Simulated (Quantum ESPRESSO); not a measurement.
# Grüneisen parameters and expansion of HfN (Fm-3m), part 2 of 7

Which modes of HfN drive its thermal expansion?

Quantum ESPRESSO 7.5; DFT PBEsol, scalar-relativistic, plane waves, GBRV ultrasoft pseudopotentials.

So far. Step 2 (Probe on a coarse mesh): The start is under -2.6 GPa at this level and looks like a metal on this mesh.

The database entry behind the starting cell differs from later determinations by our own check (about 0.3 % short), so it need not match the best structure at ambient conditions.

### 3. Finding the static equilibrium

Phonons are second derivatives about a minimum, so cell and atoms are relaxed first, inside the symmetry of the start.

Contents of relax.in:

```
&control
   calculation = 'vc-relax'
   prefix = 'x'
   outdir = './tmp'
   pseudo_dir = './pseudo'
   tprnfor = .true.
   tstress = .true.
   forc_conv_thr = 2.0d-05
   etot_conv_thr = 1.0d-07
   nstep = 40
/
&system
   ibrav = 0
   nat = 2
   ntyp = 2
   ecutwfc = 45.0
   ecutrho = 270.0
   occupations = 'smearing'
   smearing = 'mv'
   degauss = 0.02
/
&electrons
   conv_thr = 1.0d-11
   mixing_beta = 0.7
   electron_maxstep = 100
/
&ions
/
&cell
   press_conv_thr = 0.1
/
ATOMIC_SPECIES
 Hf    178.4900  Hf.upf
 N      14.0070  N.upf
CELL_PARAMETERS angstrom
     0.000000000    2.256000000    2.256000000
     2.256000000    0.000000000    2.256000000
     2.256000000    2.256000000    0.000000000
ATOMIC_POSITIONS crystal
 Hf     0.000000000   0.000000000   0.000000000
 N      0.500000000   0.500000000   0.500000000
K_POINTS automatic
 14 14 14 0 0 0
```

Launch:

```bash
$ OMP_NUM_THREADS=1 mpirun -n 8 pw.x -nk 8 -in relax.in > relax.out
```

What it wrote:

```text
[banner, memory and clock lines left out]
Program PWSCF v.7.5

     Message from routine setup:
     using ibrav=0 with symmetry is DISCOURAGED, use correct ibrav instead

     G-vector sticks info

     bravais-lattice index     =            0
     lattice parameter (alat)  =       6.0291  a.u.
     unit-cell volume          =     154.9687 (a.u.)^3
     number of atoms/cell      =            2
     number of atomic types    =            2
     number of electrons       =        17.00
     number of Kohn-Sham states=           13
     kinetic-energy cutoff     =      45.0000  Ry
     charge density cutoff     =     270.0000  Ry
     scf convergence threshold =      1.0E-11
     mixing beta               =       0.7000
     number of iterations used =            8  plain     mixing
     energy convergence thresh.=      1.0E-07
     force convergence thresh. =      2.0E-05
     press convergence thresh. =      1.0E-01
     Exchange-correlation= SLA  PW   PSX  PSC
                           (   1   4  10   8   0   0   0)
     nstep                     =           40

     celldm(1)=   6.029107  celldm(2)=   0.000000  celldm(3)=   0.000000
     celldm(4)=   0.000000  celldm(5)=   0.000000  celldm(6)=   0.000000

     crystal axes: (cart. coord. in units of alat)
               a(1) = (   0.000000   0.707107   0.707107 )
               a(2) = (   0.707107   0.000000   0.707107 )
               a(3) = (   0.707107   0.707107   0.000000 )

     reciprocal axes: (cart. coord. in units 2 pi/alat)
               b(1) = ( -0.707107  0.707107  0.707107 )
               b(2) = (  0.707107 -0.707107  0.707107 )
               b(3) = (  0.707107  0.707107 -0.707107 )

     PseudoPot. # 1 for Hf read from file:
     ./pseudo/Hf.upf
     Pseudo is Ultrasoft + core correction, Zval = 12.0
     Using radial grid of  921 points,  8 beta functions with:
                l(1) =   0
                l(2) =   0
                l(3) =   0
                l(4) =   1
                l(5) =   1
                l(6) =   2
                l(7) =   2
                l(8) =   3
     Q(r) pseudized with  6 coefficients,  rinner =    1.200   1.200   1.200
                                                       1.200   1.200   1.200
                                                       1.200

     PseudoPot. # 2 for N  read from file:
     ./pseudo/N.upf
     Pseudo is Ultrasoft + core correction, Zval =  5.0
     Using radial grid of  729 points,  4 beta functions with:
                l(1) =   0
                l(2) =   0
                l(3) =   1
                l(4) =   1
     Q(r) pseudized with  8 coefficients,  rinner =    0.900   0.900   0.900

     atomic species   valence    mass     pseudopotential
     Hf               12.00   178.49000     Hf( 1.00)
     N                 5.00    14.00700     N ( 1.00)

     48 Sym. Ops., with inversion, found

   Cartesian axes

     site n.     atom                  positions (alat units)
         1        Hf     tau(   1) = (   0.0000000   0.0000000   0.0000000  )
         2        N      tau(   2) = (   0.7071068   0.7071068   0.7071068  )

     number of k points=   104  Marzari-Vanderbilt smearing, width (Ry)=  0.0200

     Number of k-points >= 100: set verbosity='high' to print them.

     Dense  grid:    11575 G-vectors     FFT dimensions: (  32,  32,  32)

     Smooth grid:     6303 G-vectors     FFT dimensions: (  25,  25,  25)

     Initial potential from superposition of free atoms

     starting charge      15.0000, renormalised to      17.0000

     negative rho (up, down):  1.231E-01 0.000E+00
     Starting wfcs are   17 randomized atomic wfcs

     per-process dynamical memory:    28.0 Mb

     Self-consistent Calculation

     iteration #  1     ecut=    45.00 Ry     beta= 0.70
     Davidson diagonalization with overlap
     ethr =  1.00E-02,  avg # of iterations =  2.1

     negative rho (up, down):  1.089E-01 0.000E+00

     total energy              =    -178.38605448 Ry
     estimated scf accuracy    <       1.54259486 Ry

     iteration #  2     ecut=    45.00 Ry     beta= 0.70
     Davidson diagonalization with overlap
     ethr =  9.07E-03,  avg # of iterations =  2.4

     negative rho (up, down):  1.105E-01 0.000E+00

     total energy              =    -178.54899103 Ry
     estimated scf accuracy    <       1.38436158 Ry

     iteration #  3     ecut=    45.00 Ry     beta= 0.70
     Davidson diagonalization with overlap
     ethr =  8.14E-03,  avg # of iterations =  2.0

     negative rho (up, down):  1.131E-01 0.000E+00

     total energy              =    -178.89906795 Ry
     estimated scf accuracy    <       0.07335109 Ry

     iteration #  4     ecut=    45.00 Ry     beta= 0.70
     Davidson diagonalization with overlap
     ethr =  4.31E-04,  avg # of iterations =  1.6

     negative rho (up, down):  1.143E-01 0.000E+00

     total energy              =    -178.90847318 Ry
     estimated scf accuracy    <       0.00181377 Ry

     iteration #  5     ecut=    45.00 Ry     beta= 0.70
     Davidson diagonalization with overlap
     ethr =  1.07E-05,  avg # of iterations =  3.5

     negative rho (up, down):  1.144E-01 0.000E+00

     total energy              =    -178.90906579 Ry
     estimated scf accuracy    <       0.00050550 Ry

     iteration #  6     ecut=    45.00 Ry     beta= 0.70
     Davidson diagonalization with overlap
     ethr =  2.97E-06,  avg # of iterations =  2.2

     negative rho (up, down):  1.144E-01 0.000E+00

     total energy              =    -178.90918106 Ry
     estimated scf accuracy    <       0.00000641 Ry

     iteration #  7     ecut=    45.00 Ry     beta= 0.70
     Davidson diagonalization with overlap
     ethr =  3.77E-08,  avg # of iterations =  2.4

     negative rho (up, down):  1.143E-01 0.000E+00

     total energy              =    -178.90918219 Ry
     estimated scf accuracy    <       0.00000057 Ry

     iteration #  8     ecut=    45.00 Ry     beta= 0.70
     Davidson diagonalization with overlap
     ethr =  3.34E-09,  avg # of iterations =  2.0

     negative rho (up, down):  1.143E-01 0.000E+00

     total energy              =    -178.90918228 Ry
     estimated scf accuracy    <          7.9E-09 Ry

     iteration #  9     ecut=    45.00 Ry     beta= 0.70
     Davidson diagonalization with overlap
     ethr =  4.64E-11,  avg # of iterations =  3.2

     negative rho (up, down):  1.144E-01 0.000E+00

     total energy              =    -178.90918229 Ry
     estimated scf accuracy    <          1.6E-09 Ry

     iteration # 10     ecut=    45.00 Ry     beta= 0.70
     Davidson diagonalization with overlap
[...]
Begin final coordinates
     new unit-cell volume =    153.41616 a.u.^3 (    22.73393 Ang^3 )
     density =     14.06043 g/cm^3

CELL_PARAMETERS (angstrom)
  -0.000000000   2.248441017   2.248441017
   2.248441017  -0.000000000   2.248441017
   2.248441017   2.248441017  -0.000000000

ATOMIC_POSITIONS (crystal)
Hf              -0.0000000000       -0.0000000000        0.0000000000
N                0.5000000000        0.5000000000        0.5000000000
End final coordinates

     Writing config-only to output data dir ./tmp/x.save/ :
     XML data file

     Final scf calculation at the relaxed structure.
     The G-vectors are recalculated for the final unit cell
     Results may differ from those at the preceding step.

     G-vector sticks info

     bravais-lattice index     =            0
     lattice parameter (alat)  =       6.0291  a.u.
     unit-cell volume          =     153.4162 (a.u.)^3
     number of atoms/cell      =            2
     number of atomic types    =            2
     number of electrons       =        17.00
     number of Kohn-Sham states=           13
     kinetic-energy cutoff     =      45.0000  Ry
     charge density cutoff     =     270.0000  Ry
     scf convergence threshold =      1.0E-13
     mixing beta               =       0.7000
     number of iterations used =            8  plain     mixing
     press convergence thresh. =      1.0E-01
     Exchange-correlation= SLA  PW   PSX  PSC
                           (   1   4  10   8   0   0   0)

     celldm(1)=   6.029107  celldm(2)=   0.000000  celldm(3)=   0.000000
     celldm(4)=   0.000000  celldm(5)=   0.000000  celldm(6)=   0.000000

     crystal axes: (cart. coord. in units of alat)
               a(1) = (  -0.000000   0.704738   0.704738 )
               a(2) = (   0.704738  -0.000000   0.704738 )
               a(3) = (   0.704738   0.704738  -0.000000 )

     reciprocal axes: (cart. coord. in units 2 pi/alat)
               b(1) = ( -0.709484  0.709484  0.709484 )
               b(2) = (  0.709484 -0.709484  0.709484 )
               b(3) = (  0.709484  0.709484 -0.709484 )

     PseudoPot. # 1 for Hf read from file:
     ./pseudo/Hf.upf
     Pseudo is Ultrasoft + core correction, Zval = 12.0
     Using radial grid of  921 points,  8 beta functions with:
                l(1) =   0
                l(2) =   0
                l(3) =   0
                l(4) =   1
                l(5) =   1
                l(6) =   2
                l(7) =   2
                l(8) =   3
     Q(r) pseudized with  6 coefficients,  rinner =    1.200   1.200   1.200
                                                       1.200   1.200   1.200
                                                       1.200

     PseudoPot. # 2 for N  read from file:
     ./pseudo/N.upf
     Pseudo is Ultrasoft + core correction, Zval =  5.0
     Using radial grid of  729 points,  4 beta functions with:
                l(1) =   0
                l(2) =   0
                l(3) =   1
                l(4) =   1
     Q(r) pseudized with  8 coefficients,  rinner =    0.900   0.900   0.900

     atomic species   valence    mass     pseudopotential
     Hf               12.00   178.49000     Hf( 1.00)
     N                 5.00    14.00700     N ( 1.00)

     48 Sym. Ops., with inversion, found

   Cartesian axes

     site n.     atom                  positions (alat units)
         1        Hf     tau(   1) = (   0.0000000   0.0000000  -0.0000000  )
         2        N      tau(   2) = (   0.7047375   0.7047375   0.7047375  )

     number of k points=   104  Marzari-Vanderbilt smearing, width (Ry)=  0.0200

     Number of k-points >= 100: set verbosity='high' to print them.

     Dense  grid:    11575 G-vectors     FFT dimensions: (  32,  32,  32)

     Smooth grid:     6231 G-vectors     FFT dimensions: (  25,  25,  25)

     Initial potential from superposition of free atoms

     starting charge      15.0000, renormalised to      17.0000

[...]
Starting wfcs are   17 randomized atomic wfcs

     per-process dynamical memory:    39.6 Mb

     Self-consistent Calculation

[...]
total energy              =    -178.90857668 Ry
[...]
iteration #  5     ecut=    45.00 Ry     beta= 0.70
     Davidson diagonalization with overlap
     ethr =  1.13E-05,  avg # of iterations =  3.9

[...]
total energy              =    -178.90918213 Ry
     estimated scf accuracy    <       0.00051506 Ry

     iteration #  6     ecut=    45.00 Ry     beta= 0.70
     Davidson diagonalization with overlap
     ethr =  3.03E-06,  avg # of iterations =  2.2

[...]
total energy              =    -178.90930098 Ry
     estimated scf accuracy    <       0.00000711 Ry

     iteration #  7     ecut=    45.00 Ry     beta= 0.70
     Davidson diagonalization with overlap
     ethr =  4.18E-08,  avg # of iterations =  2.4

     negative rho (up, down):  1.144E-01 0.000E+00

     total energy              =    -178.90930245 Ry
     estimated scf accuracy    <       0.00000037 Ry

     iteration #  8     ecut=    45.00 Ry     beta= 0.70
     Davidson diagonalization with overlap
     ethr =  2.18E-09,  avg # of iterations =  2.3

     negative rho (up, down):  1.144E-01 0.000E+00

     total energy              =    -178.90930255 Ry
     estimated scf accuracy    <          7.1E-09 Ry

     iteration #  9     ecut=    45.00 Ry     beta= 0.70
     Davidson diagonalization with overlap
     ethr =  4.18E-11,  avg # of iterations =  2.9

     negative rho (up, down):  1.144E-01 0.000E+00

     total energy              =    -178.90930255 Ry
     estimated scf accuracy    <          3.2E-09 Ry

     iteration # 10     ecut=    45.00 Ry     beta= 0.70
     Davidson diagonalization with overlap
     ethr =  1.87E-11,  avg # of iterations =  2.3

     negative rho (up, down):  1.144E-01 0.000E+00

     total energy              =    -178.90930255 Ry
     estimated scf accuracy    <          4.3E-10 Ry

     iteration # 11     ecut=    45.00 Ry     beta= 0.70
     Davidson diagonalization with overlap
     ethr =  2.51E-12,  avg # of iterations =  1.9

     negative rho (up, down):  1.144E-01 0.000E+00

     total energy              =    -178.90930255 Ry
     estimated scf accuracy    <          5.7E-12 Ry

     iteration # 12     ecut=    45.00 Ry     beta= 0.70
     Davidson diagonalization with overlap
     ethr =  1.00E-13,  avg # of iterations =  2.5

     negative rho (up, down):  1.144E-01 0.000E+00

     End of self-consistent calculation

     Number of k-points >= 100: set verbosity='high' to print the bands.

     the Fermi energy is    18.9858 ev

!    total energy              =    -178.90930255 Ry
     estimated scf accuracy    <          4.0E-14 Ry
     smearing contrib. (-TS)   =      -0.00019081 Ry
     internal energy E=F+TS    =    -178.90911174 Ry

     The total energy is F=E-TS. E is the sum of the following terms:
     one-electron contribution =      -4.54389581 Ry
     hartree contribution      =      13.06619550 Ry
     xc contribution           =     -80.86246473 Ry
     ewald contribution        =    -106.56894670 Ry

     convergence has been achieved in  12 iterations

     negative rho (up, down):  1.144E-01 0.000E+00

     Forces acting on atoms (cartesian axes, Ry/au):

     atom    1 type  1   force =     0.00000000    0.00000000    0.00000000
     atom    2 type  2   force =    -0.00000000   -0.00000000    0.00000000

     Total force =     0.000000     Total SCF correction =     0.000000

     Computing stress (Cartesian axis) and pressure

     negative rho (up, down):  1.144E-01 0.000E+00
          total   stress  (Ry/bohr**3)                   (kbar)     P=       -0.22
  -0.00000152   0.00000000   0.00000000           -0.22        0.00        0.00
   0.00000000  -0.00000152   0.00000000            0.00       -0.22        0.00
   0.00000000  -0.00000000  -0.00000152            0.00       -0.00       -0.22

     XML data file, charge density, pseudopotentials, collected wavefunctions
```

It took 14 s on 8 MPI ranks of Arm Neoverse V1, shared host.

Relaxation path:

```
step  energy less that of the first step (eV)  largest force (eV/Å)  volume (Å³)
   1                                   0.0000                0.0000        22.96
   2                                  -0.0016                0.0000        22.63
   3                                  -0.0021                0.0000        22.74
   4                                  -0.0021                0.0000        22.73
   5                                  -0.0021                0.0000        22.73
   6                                  -0.0016                0.0000        22.73
```

```
conventional cell, symmetrised  before  after  change
                         a (Å)   4.512  4.497  -0.3 %
                         b (Å)   4.512  4.497  -0.3 %
                         c (Å)   4.512  4.497  -0.3 %
              volume (Å³/atom)   11.48  11.37  -1.0 %
```

The relaxed structure:

```
CELL_PARAMETERS angstrom
0.00000 2.24844 2.24844
2.24844 0.00000 2.24844
2.24844 2.24844 0.00000
ATOMIC_POSITIONS crystal
Hf 0.00000 0.00000 0.00000
N 0.50000 0.50000 0.50000
```

This step gave:

```yaml
volume_per_atom: 11.37 Å³
pressure: -0.02200 GPa
```

After the last step pw.x solved the final cell once more on a basis chosen for it, which moves the energy without moving the atoms.

[end of part 2 of 7]

[Logs are printed without paths, hosts, clocks, repeated set-up lines and the standing remarks that a program may print on its own settings, such as how far it seeks lower states.]

[Hosts, paths, dates, database ids (printed as entryN), source tags and the programs' standing remarks are cut or masked in the printed files.]

[A step with changed settings may run another functional than the one named; its input shows which.]

[Of the runs on displaced cells, only some may be shown.]
